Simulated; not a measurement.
# Thickness series of a HfB2/Be2C/NbC junction, part 5 of 6

Wanted: T(E), the conductance and its decay constant for HfB2/Be2C/NbC. The lower electrode is HfB2 AlB2(0001), the upper one NbC rock salt(111); the barrier is Be2C fluorite(111) (whole trilayers). In the first transport cell, after relaxation, the nearest pair of electrode and barrier is Hf–Be at 2.64 Å, at a slant, at the lower face and Nb–Be at 2.68 Å, at a slant, at the upper one. All share a net of side 3.106 Å, which strains the lower electrode by -1.4 %, the upper one by -2.4 % and the barrier by +1.4 %, against typed lattice constants near PBE's. The first steps treat the bulk electrodes alone.

PBE DFT, plane waves, PAW files (the session's first sound run).

So far, transmission at the Fermi level (a spin, zone mean): step 5 (transmission over a wide range of energy) 0.00873; step 6 (conductance, atomic planes in the barrier 6, gap between the electrodes 7.5 Å) 0.0374; step 7 (conductance on a fine mesh, 46 atoms) 0.0110. Also channels of the lower lead: step 5 0.340; step 7 0.341.

## (8) Conductance, atomic planes in the barrier 12, gap between the electrodes 12.57 Å

Level of this step: PBE DFT, plane waves, PAW files; ballistic transmission by layer matching between semi-infinite leads.

System of this step: HfB2/Be2C/NbC. The cell holds 49 atoms: 8 Hf, 14 B, 8 Be, 11 C and 8 Nb. Its edges and angles: a = 3.106 Å, b = 3.106 Å, c = 69.348 Å, α = 90.0°, β = 90.0°, γ = 120.0°. Regions: left electrode, 22 atoms (8 Hf and 14 B); barrier, 12 atoms (8 Be and 4 C); right electrode, 15 atoms (8 Nb and 7 C). Vacuum lies along c.

Barrier layers are added or taken out in the middle, and the relaxed faces stay.

Contents of input.yaml:

```yaml
crystal:
  lattice:
    - [3.106, 0.0, 0.0]
    - [-1.553, 2.6898749042, 0.0]
    - [0.0, 0.0, 69.3475778553]
  atoms:
    - { symbol: Hf, position: [0.0, 0.0, 0.1009408002] }
    - { symbol: B, position: [0.33333333, 0.66666667, 0.1262567059] }
    - { symbol: B, position: [0.66666667, 0.33333333, 0.1262567059] }
    - { symbol: Hf, position: [0.0, 0.0, 0.1515726115] }
    - { symbol: B, position: [0.33333333, 0.66666667, 0.1768885172] }
    - { symbol: B, position: [0.66666667, 0.33333333, 0.1768885172] }
    - { symbol: Hf, position: [0.0, 0.0, 0.2022044229] }
    - { symbol: B, position: [0.33333333, 0.66666667, 0.2275203285] }
    - { symbol: B, position: [0.66666667, 0.33333333, 0.2275203285] }
    - { symbol: Hf, position: [0.0, 0.0, 0.2528362342] }
    - { symbol: B, position: [0.33333333, 0.66666667, 0.2781521399] }
    - { symbol: B, position: [0.66666667, 0.33333333, 0.2781521399] }
    - { symbol: Hf, position: [0.0, 0.0, 0.3034680455] }
    - { symbol: B, position: [0.33333333, 0.66666667, 0.3287839512] }
    - { symbol: B, position: [0.66666667, 0.33333333, 0.3287839512] }
    - { symbol: Hf, position: [0.0, 0.0, 0.3540998569] }
    - { symbol: B, position: [0.33333333, 0.66666667, 0.3794157626] }
    - { symbol: B, position: [0.66666667, 0.33333333, 0.3794157626] }
    - { symbol: Hf, position: [0.0, 0.0, 0.4047316682] }
    - { symbol: B, position: [0.33333333, 0.66666667, 0.4300475739] }
    - { symbol: B, position: [0.66666667, 0.33333333, 0.4300475739] }
    - { symbol: Hf, position: [0.0, 0.0, 0.4552356085] }
    - { symbol: Be, position: [0.33333333, 0.66666667, 0.4831554147] }
    - { symbol: C, position: [0.66666667, 0.33333333, 0.4901491817] }
    - { symbol: Be, position: [0.0, 0.0, 0.4994457866] }
    - { symbol: Be, position: [0.66666667, 0.33333333, 0.5178940386] }
    - { symbol: C, position: [0.0, 0.0, 0.5265596339] }
    - { symbol: Be, position: [0.33333333, 0.66666667, 0.5356000497] }
    - { symbol: Be, position: [0.0, 0.0, 0.5544235014] }
    - { symbol: C, position: [0.33333333, 0.66666667, 0.5630890966] }
    - { symbol: Be, position: [0.66666667, 0.33333333, 0.5721295124] }
    - { symbol: Be, position: [0.33333333, 0.66666667, 0.5909529641] }
    - { symbol: C, position: [0.66666667, 0.33333333, 0.5992736875] }
    - { symbol: Be, position: [0.0, 0.0, 0.6077272465] }
    - { symbol: Nb, position: [0.33333333, 0.66666667, 0.6364544185] }
    - { symbol: C, position: [0.66666667, 0.33333333, 0.6527093333] }
    - { symbol: Nb, position: [0.0, 0.0, 0.6716593231] }
    - { symbol: C, position: [0.33333333, 0.66666667, 0.6906093128] }
    - { symbol: Nb, position: [0.66666667, 0.33333333, 0.7095593025] }
    - { symbol: C, position: [0.0, 0.0, 0.7285092922] }
    - { symbol: Nb, position: [0.33333333, 0.66666667, 0.747459282] }
    - { symbol: C, position: [0.66666667, 0.33333333, 0.7664092717] }
    - { symbol: Nb, position: [0.0, 0.0, 0.7853592614] }
    - { symbol: C, position: [0.33333333, 0.66666667, 0.8043092512] }
    - { symbol: Nb, position: [0.66666667, 0.33333333, 0.8232592409] }
    - { symbol: C, position: [0.0, 0.0, 0.8422092306] }
    - { symbol: Nb, position: [0.33333333, 0.66666667, 0.8611592204] }
    - { symbol: C, position: [0.66666667, 0.33333333, 0.8801092101] }
    - { symbol: Nb, position: [0.0, 0.0, 0.8990591998] }
kpoints:
  mp_grid: { grid: [12, 12, 1] }
scf:
  occupations: { method: fermi_dirac, width: 0.1 }
  max_iter: 150
hamiltonian:
  xc: pbe
output:
  transmission:
    kmesh: [30, 30]
    e_range: [-0.26, 0.27]
    de: 0.0375
    leads: [[9, 12], [41, 43]]
```

Launch:

```console
> dft run input.yaml --threads 4 --pin off --max-ram 10240MiB --backend cpu --events-out ev --progress --plain --runs-dir out
```

Numbers of over 12 decimals in the logs are rounded to 6 here.

What it wrote:

```text
[...]
Crystal: 49 atoms, lattice volume = 579.382 Å³
Basis set: ecut = 420 eV, 11247 PW (Γ)
Bands: 256, of which v1, the nominal top of the filled ones, is band 207 counted from 1 (206 counted from 0)
Symmetry: 6 space group operations
[...]
k-points: 19 of 144 (time reversal used)
[...]
channels       : 3.411111e-1 a spin
[...]
slowest decay  : 0.0183 /Å at (0.1000, 0.0667)
[...]
filled         : 12.4 meV over the level at which it is neutral
    channels       : 1.206667e0 a spin
[...]
slowest decay  : 0.2266 /Å at (0.3333, 0.3000)
  junction   : crystal 0 to crystal 1, 19.47 to 51.71 Å
    transmission   : 6.219133e-3 a spin
[...]
resistance     : 2.5487e-1 Ω µm² beyond half of each lead's own
[key lines of the parts left out:]
SCF converged after 12 iterations
Free energy (F): -167901.880641 eV
Fermi energy:    14.485892 eV
```

Elapsed: 4.9 min, on 4 threads of Arm Neoverse V1, shared host; peak memory 4.2 GiB; 19 min of CPU time.

One spin. Transmission, zone mean against energy, zero at the Fermi level:

| energy (eV) | transmission, zone mean |
| --- | --- |
| -0.260 | 0.00390 |
| -0.223 | 0.00607 |
| -0.185 | 0.00518 |
| -0.147 | 0.00392 |
| -0.110 | 0.00331 |
| -0.072 | 0.00324 |
| -0.035 | 0.00387 |
| 0.003 | 0.00622 |
| 0.040 | 0.00297 |
| 0.077 | 0.00144 |
| 0.115 | 0.00228 |
| 0.152 | 0.00526 |
| 0.190 | 0.00552 |
| 0.228 | 0.00254 |
| 0.265 | 0.00226 |

G = 3.9e12 S/m² (1/G = 0.257 Ω µm²), 0.39 times the step before of this kind. The largest error estimate is 141 %, from the leads' potential steps. In the worse lead the potential repeats within 42 meV, which the program flags as too much for a lead, so G carries that doubt.

## (9) Conductance, atomic planes in the barrier 15, gap between the electrodes 15.1 Å

System of this step: HfB2/Be2C/NbC. The cell holds 52 atoms: 8 Hf, 14 B, 10 Be, 12 C and 8 Nb. Cell: a = 3.106 Å, b = 3.106 Å, c = 71.881 Å, α = 90.0°, β = 90.0°, γ = 120.0°. Regions: left electrode, 22 atoms (8 Hf and 14 B); barrier, 15 atoms (10 Be and 5 C); right electrode, 15 atoms (8 Nb and 7 C). Vacuum lies along c.

Barrier layers are added or taken out in the middle, and the relaxed faces stay.

Contents of input.yaml:

```yaml
crystal:
  lattice:
    - [3.106, 0.0, 0.0]
    - [-1.553, 2.6898749042, 0.0]
    - [0.0, 0.0, 71.8808076159]
  atoms:
    - { symbol: Hf, position: [0.0, 0.0, 0.0973834356] }
    - { symbol: B, position: [0.33333333, 0.66666667, 0.1218071559] }
    - { symbol: B, position: [0.66666667, 0.33333333, 0.1218071559] }
    - { symbol: Hf, position: [0.0, 0.0, 0.1462308762] }
    - { symbol: B, position: [0.33333333, 0.66666667, 0.1706545965] }
    - { symbol: B, position: [0.66666667, 0.33333333, 0.1706545965] }
    - { symbol: Hf, position: [0.0, 0.0, 0.1950783168] }
    - { symbol: B, position: [0.33333333, 0.66666667, 0.2195020371] }
    - { symbol: B, position: [0.66666667, 0.33333333, 0.2195020371] }
    - { symbol: Hf, position: [0.0, 0.0, 0.2439257573] }
    - { symbol: B, position: [0.33333333, 0.66666667, 0.2683494776] }
    - { symbol: B, position: [0.66666667, 0.33333333, 0.2683494776] }
    - { symbol: Hf, position: [0.0, 0.0, 0.2927731979] }
    - { symbol: B, position: [0.33333333, 0.66666667, 0.3171969182] }
    - { symbol: B, position: [0.66666667, 0.33333333, 0.3171969182] }
    - { symbol: Hf, position: [0.0, 0.0, 0.3416206385] }
    - { symbol: B, position: [0.33333333, 0.66666667, 0.3660443588] }
    - { symbol: B, position: [0.66666667, 0.33333333, 0.3660443588] }
    - { symbol: Hf, position: [0.0, 0.0, 0.3904680791] }
    - { symbol: B, position: [0.33333333, 0.66666667, 0.4148917994] }
    - { symbol: B, position: [0.66666667, 0.33333333, 0.4148917994] }
    - { symbol: Hf, position: [0.0, 0.0, 0.4391921551] }
    - { symbol: Be, position: [0.33333333, 0.66666667, 0.466128009] }
    - { symbol: C, position: [0.66666667, 0.33333333, 0.472875301] }
    - { symbol: Be, position: [0.0, 0.0, 0.4818442742] }
    - { symbol: Be, position: [0.66666667, 0.33333333, 0.4996423713] }
    - { symbol: C, position: [0.0, 0.0, 0.5080025728] }
    - { symbol: Be, position: [0.33333333, 0.66666667, 0.5167243855] }
    - { symbol: Be, position: [0.0, 0.0, 0.5348844594] }
    - { symbol: C, position: [0.33333333, 0.66666667, 0.543244661] }
    - { symbol: Be, position: [0.66666667, 0.33333333, 0.5519664737] }
    - { symbol: Be, position: [0.33333333, 0.66666667, 0.5701265476] }
    - { symbol: C, position: [0.66666667, 0.33333333, 0.5784867492] }
    - { symbol: Be, position: [0.0, 0.0, 0.5872085619] }
    - { symbol: Be, position: [0.66666667, 0.33333333, 0.6053686358] }
    - { symbol: C, position: [0.0, 0.0, 0.6133961196] }
    - { symbol: Be, position: [0.33333333, 0.66666667, 0.6215517575] }
    - { symbol: Nb, position: [0.66666667, 0.33333333, 0.6492665239] }
    - { symbol: C, position: [0.0, 0.0, 0.6649485816] }
    - { symbol: Nb, position: [0.33333333, 0.66666667, 0.6832307342] }
    - { symbol: C, position: [0.66666667, 0.33333333, 0.7015128867] }
    - { symbol: Nb, position: [0.0, 0.0, 0.7197950392] }
    - { symbol: C, position: [0.33333333, 0.66666667, 0.7380771917] }
    - { symbol: Nb, position: [0.66666667, 0.33333333, 0.7563593442] }
    - { symbol: C, position: [0.0, 0.0, 0.7746414968] }
    - { symbol: Nb, position: [0.33333333, 0.66666667, 0.7929236493] }
    - { symbol: C, position: [0.66666667, 0.33333333, 0.8112058018] }
    - { symbol: Nb, position: [0.0, 0.0, 0.8294879543] }
    - { symbol: C, position: [0.33333333, 0.66666667, 0.8477701068] }
    - { symbol: Nb, position: [0.66666667, 0.33333333, 0.8660522594] }
    - { symbol: C, position: [0.0, 0.0, 0.8843344119] }
    - { symbol: Nb, position: [0.33333333, 0.66666667, 0.9026165644] }
kpoints:
  mp_grid: { grid: [12, 12, 1] }
scf:
  occupations: { method: fermi_dirac, width: 0.1 }
  max_iter: 150
hamiltonian:
  xc: pbe
output:
  transmission:
    kmesh: [30, 30]
    e_range: [-0.26, 0.27]
    de: 0.0375
    leads: [[9, 12], [44, 46]]
```

What it wrote:

```text
[...]
Crystal: 52 atoms, lattice volume = 600.546 Å³
Basis set: ecut = 420 eV, 11677 PW (Γ)
Bands: 263, of which v1, the nominal top of the filled ones, is band 211 counted from 1 (210 counted from 0)
Symmetry: 6 space group operations
[...]
k-points: 19 of 144 (time reversal used)
[...]
channels       : 3.411111e-1 a spin
[...]
slowest decay  : 0.0184 /Å at (0.1000, 0.0667)
[...]
filled         : 12.4 meV over the level at which it is neutral
    channels       : 1.206667e0 a spin
[...]
slowest decay  : 0.2266 /Å at (0.3333, 0.3000)
  junction   : crystal 0 to crystal 1, 19.47 to 54.24 Å
    transmission   : 2.236598e-3 a spin
[...]
resistance     : 6.6456e-1 Ω µm² beyond half of each lead's own
[key lines of the parts left out:]
SCF converged after 12 iterations
Free energy (F): -168339.022146 eV
Fermi energy:    14.326371 eV
```

Elapsed: 5.9 min, on 4 threads; peak memory 4.5 GiB; 23 min of CPU time.

One spin. Table of transmission, zone mean by energy, zero at the Fermi level:

| energy (eV) | transmission, zone mean |
| --- | --- |
| -0.260 | 0.00152 |
| -0.223 | 0.00236 |
| -0.185 | 0.00213 |
| -0.147 | 0.00159 |
| -0.110 | 0.00130 |
| -0.072 | 0.00122 |
| -0.035 | 0.00133 |
| 0.003 | 0.00224 |
| 0.040 | 0.00126 |
| 0.077 | 5.5e-4 |
| 0.115 | 7.5e-4 |
| 0.152 | 0.00150 |
| 0.190 | 0.00200 |
| 0.228 | 8.3e-4 |
| 0.265 | 6.7e-4 |

G = 1.5e12 S/m² (1/G = 0.667 Ω µm²), 0.39 times the step before of this kind. The largest error estimate is 128 %, from the leads' potential steps. In the worse lead the potential repeats within 42 meV, which the program flags as too much for a lead, so G carries that doubt.

## (10) Conductance on a fine mesh, atomic planes in the barrier 18, gap between the electrodes 17.63 Å

System of this step: HfB2/Be2C/NbC. The cell holds 55 atoms: 8 Hf, 14 B, 12 Be, 13 C and 8 Nb. Its edges and angles: a = 3.106 Å, b = 3.106 Å, c = 74.414 Å, α = 90.0°, β = 90.0°, γ = 120.0°. Regions: left electrode, 22 atoms (8 Hf and 14 B); barrier, 18 atoms (12 Be and 6 C); right electrode, 15 atoms (8 Nb and 7 C). Vacuum lies along c.

Barrier layers are added or taken out in the middle, and the relaxed faces stay.

Contents of input.yaml:

```yaml
crystal:
  lattice:
    - [3.106, 0.0, 0.0]
    - [-1.553, 2.6898749042, 0.0]
    - [0.0, 0.0, 74.4140373766]
  atoms:
    - { symbol: Hf, position: [0.0, 0.0, 0.0940682732] }
    - { symbol: B, position: [0.33333333, 0.66666667, 0.1176605523] }
    - { symbol: B, position: [0.66666667, 0.33333333, 0.1176605523] }
    - { symbol: Hf, position: [0.0, 0.0, 0.1412528314] }
    - { symbol: B, position: [0.33333333, 0.66666667, 0.1648451106] }
    - { symbol: B, position: [0.66666667, 0.33333333, 0.1648451106] }
    - { symbol: Hf, position: [0.0, 0.0, 0.1884373897] }
    - { symbol: B, position: [0.33333333, 0.66666667, 0.2120296688] }
    - { symbol: B, position: [0.66666667, 0.33333333, 0.2120296688] }
    - { symbol: Hf, position: [0.0, 0.0, 0.2356219479] }
    - { symbol: B, position: [0.33333333, 0.66666667, 0.259214227] }
    - { symbol: B, position: [0.66666667, 0.33333333, 0.259214227] }
    - { symbol: Hf, position: [0.0, 0.0, 0.2828065061] }
    - { symbol: B, position: [0.33333333, 0.66666667, 0.3063987852] }
    - { symbol: B, position: [0.66666667, 0.33333333, 0.3063987852] }
    - { symbol: Hf, position: [0.0, 0.0, 0.3299910643] }
    - { symbol: B, position: [0.33333333, 0.66666667, 0.3535833434] }
    - { symbol: B, position: [0.66666667, 0.33333333, 0.3535833434] }
    - { symbol: Hf, position: [0.0, 0.0, 0.3771756225] }
    - { symbol: B, position: [0.33333333, 0.66666667, 0.4007679016] }
    - { symbol: B, position: [0.66666667, 0.33333333, 0.4007679016] }
    - { symbol: Hf, position: [0.0, 0.0, 0.4242410158] }
    - { symbol: Be, position: [0.33333333, 0.66666667, 0.4502599096] }
    - { symbol: C, position: [0.66666667, 0.33333333, 0.4567775078] }
    - { symbol: Be, position: [0.0, 0.0, 0.4654411559] }
    - { symbol: Be, position: [0.66666667, 0.33333333, 0.4826333637] }
    - { symbol: C, position: [0.0, 0.0, 0.4907089642] }
    - { symbol: Be, position: [0.33333333, 0.66666667, 0.4991338658] }
    - { symbol: Be, position: [0.0, 0.0, 0.5166757279] }
    - { symbol: C, position: [0.33333333, 0.66666667, 0.5247513284] }
    - { symbol: Be, position: [0.66666667, 0.33333333, 0.53317623] }
    - { symbol: Be, position: [0.33333333, 0.66666667, 0.5507180921] }
    - { symbol: C, position: [0.66666667, 0.33333333, 0.5587936926] }
    - { symbol: Be, position: [0.0, 0.0, 0.5672185941] }
    - { symbol: Be, position: [0.66666667, 0.33333333, 0.5847604562] }
    - { symbol: C, position: [0.0, 0.0, 0.5928360568] }
    - { symbol: Be, position: [0.33333333, 0.66666667, 0.6012609583] }
    - { symbol: Be, position: [0.0, 0.0, 0.6188028204] }
    - { symbol: C, position: [0.33333333, 0.66666667, 0.6265570297] }
    - { symbol: Be, position: [0.66666667, 0.33333333, 0.6344350304] }
    - { symbol: Nb, position: [0.0, 0.0, 0.6612063207] }
    - { symbol: C, position: [0.33333333, 0.66666667, 0.676354524] }
    - { symbol: Nb, position: [0.66666667, 0.33333333, 0.6940143089] }
    - { symbol: C, position: [0.0, 0.0, 0.7116740937] }
    - { symbol: Nb, position: [0.33333333, 0.66666667, 0.7293338785] }
    - { symbol: C, position: [0.66666667, 0.33333333, 0.7469936633] }
    - { symbol: Nb, position: [0.0, 0.0, 0.7646534482] }
    - { symbol: C, position: [0.33333333, 0.66666667, 0.782313233] }
    - { symbol: Nb, position: [0.66666667, 0.33333333, 0.7999730178] }
    - { symbol: C, position: [0.0, 0.0, 0.8176328026] }
    - { symbol: Nb, position: [0.33333333, 0.66666667, 0.8352925875] }
    - { symbol: C, position: [0.66666667, 0.33333333, 0.8529523723] }
    - { symbol: Nb, position: [0.0, 0.0, 0.8706121571] }
    - { symbol: C, position: [0.33333333, 0.66666667, 0.8882719419] }
    - { symbol: Nb, position: [0.66666667, 0.33333333, 0.9059317268] }
kpoints:
  mp_grid: { grid: [12, 12, 1] }
scf:
  occupations: { method: fermi_dirac, width: 0.1 }
  max_iter: 150
hamiltonian:
  xc: pbe
output:
  transmission:
    kmesh: [30, 30]
    e_range: [-0.26, 0.27]
    de: 0.0375
    leads: [[9, 12], [47, 49]]
```

What it wrote:

```text
[...]
Crystal: 55 atoms, lattice volume = 621.711 Å³
Basis set: ecut = 420 eV, 12093 PW (Γ)
Bands: 270, of which v1, the nominal top of the filled ones, is band 215 counted from 1 (214 counted from 0)
Symmetry: 6 space group operations
[...]
k-points: 19 of 144 (time reversal used)
[...]
channels       : 3.411111e-1 a spin
[...]
slowest decay  : 0.0184 /Å at (0.1000, 0.0667)
[...]
filled         : 12.4 meV over the level at which it is neutral
    channels       : 1.206667e0 a spin
[...]
slowest decay  : 0.2266 /Å at (0.3333, 0.3000)
  junction   : crystal 0 to crystal 1, 19.47 to 56.77 Å
    transmission   : 6.954088e-4 a spin
[...]
resistance     : 1.8937e0 Ω µm² beyond half of each lead's own
[key lines of the parts left out:]
SCF converged after 13 iterations
Free energy (F): -168776.164468 eV
Fermi energy:    14.177995 eV
```

Run time: 6 min. Hardware: 4 threads; peak memory 4.7 GiB.

One spin. Transmission, zone mean against energy, zero at the Fermi level:

| energy (eV) | transmission, zone mean |
| --- | --- |
| -0.260 | 6.2e-4 |
| -0.223 | 9.3e-4 |
| -0.185 | 8.5e-4 |
| -0.147 | 6.3e-4 |
| -0.110 | 5.0e-4 |
| -0.072 | 4.6e-4 |
| -0.035 | 4.7e-4 |
| 0.003 | 7.0e-4 |
| 0.040 | 4.8e-4 |
| 0.077 | 1.9e-4 |
| 0.115 | 2.4e-4 |
| 0.152 | 4.2e-4 |
| 0.190 | 6.3e-4 |
| 0.228 | 2.5e-4 |
| 0.265 | 1.9e-4 |

G = 5.3e11 S/m² (1/G = 1.90 Ω µm²), 0.35 times the step before of this kind. The largest error estimate is 107 %, from the leads' potential steps. In the worse lead the potential repeats within 42 meV, which the program flags as too much for a lead, so G carries that doubt.

## (11) Side by side

Times are for 4 threads of Arm Neoverse V1, shared host. Results by setting:

| no. | gap between the electrodes (Å) | junction conductance (S/m²) | resistance-area product beyond the leads (Ω um²) | time | memory (GiB) |
| --- | --- | --- | --- | --- | --- |
| 1 | 7.5 | 3.74e13 | 0.02474 | 4 min | 3.8 |
| 2 | 10.03 | 1.01e13 | 0.09744 | 4.4 min | 4.0 |
| 3 | 12.57 | 3.89e12 | 0.2549 | 4.9 min | 4.2 |
| 4 | 15.1 | 1.50e12 | 0.6646 | 5.9 min | 4.5 |
| 5 | 17.63 | 5.28e11 | 1.894 | 6 min | 4.7 |

The runs together. Table of transmission, zone mean by energy, zero at the Fermi level:

| energy (eV) | 7.5 | 10.03 | 12.57 | 15.1 | 17.63 |
| --- | --- | --- | --- | --- | --- |
| -0.260 | 0.0399 | 0.0124 | 0.00390 | 0.00152 | 6.2e-4 |
| -0.223 | 0.0373 | 0.0151 | 0.00607 | 0.00236 | 9.3e-4 |
| -0.185 | 0.0359 | 0.0123 | 0.00518 | 0.00213 | 8.5e-4 |
| -0.147 | 0.0369 | 0.0101 | 0.00392 | 0.00159 | 6.3e-4 |
| -0.110 | 0.0403 | 0.00949 | 0.00331 | 0.00130 | 5.0e-4 |
| -0.072 | 0.0427 | 0.0104 | 0.00324 | 0.00122 | 4.6e-4 |
| -0.035 | 0.0446 | 0.0138 | 0.00387 | 0.00133 | 4.7e-4 |
| 0.003 | 0.0374 | 0.0110 | 0.00622 | 0.00224 | 7.0e-4 |
| 0.040 | 0.0378 | 0.00807 | 0.00297 | 0.00126 | 4.8e-4 |
| 0.077 | 0.0330 | 0.00556 | 0.00144 | 5.5e-4 | 1.9e-4 |
| 0.115 | 0.0436 | 0.00948 | 0.00228 | 7.5e-4 | 2.4e-4 |
| 0.152 | 0.0466 | 0.0172 | 0.00526 | 0.00150 | 4.2e-4 |
| 0.190 | 0.0436 | 0.0134 | 0.00552 | 0.00200 | 6.3e-4 |
| 0.228 | 0.0413 | 0.00973 | 0.00254 | 8.3e-4 | 2.5e-4 |
| 0.265 | 0.0452 | 0.0113 | 0.00226 | 6.7e-4 | 1.9e-4 |

## (12) Decay with thickness

This step: Fit of the logarithm of the conductance against the barrier's thickness, from PBE DFT, plane waves, PAW files.

No new run: the logarithm is fitted against the thickness.

Numbers from this step:

| Item | Value |
| --- | --- |
| decay constant of the conductance | 0.41 Å⁻¹ |
| r.m.s. misfit of ln G | 0.09 |

From the end points alone, β = ln(3.74e+13 / 5.28e+11) / 10.13 Å = 4.26 / 10.13 Å = 0.42 Å⁻¹. One end point carries an error estimate of 107 %; a factor of 2.1 on it would move β by 0.07 Å⁻¹.

[end of part 5 of 6]

[Logs are printed without paths, hosts, clocks, repeated set-up lines and the standing remarks that a program may print on its own settings, such as how far it seeks lower states.]

[Hosts, paths, dates, database ids (printed as entryN), source tags and the programs' standing remarks are cut or masked in the printed files.]
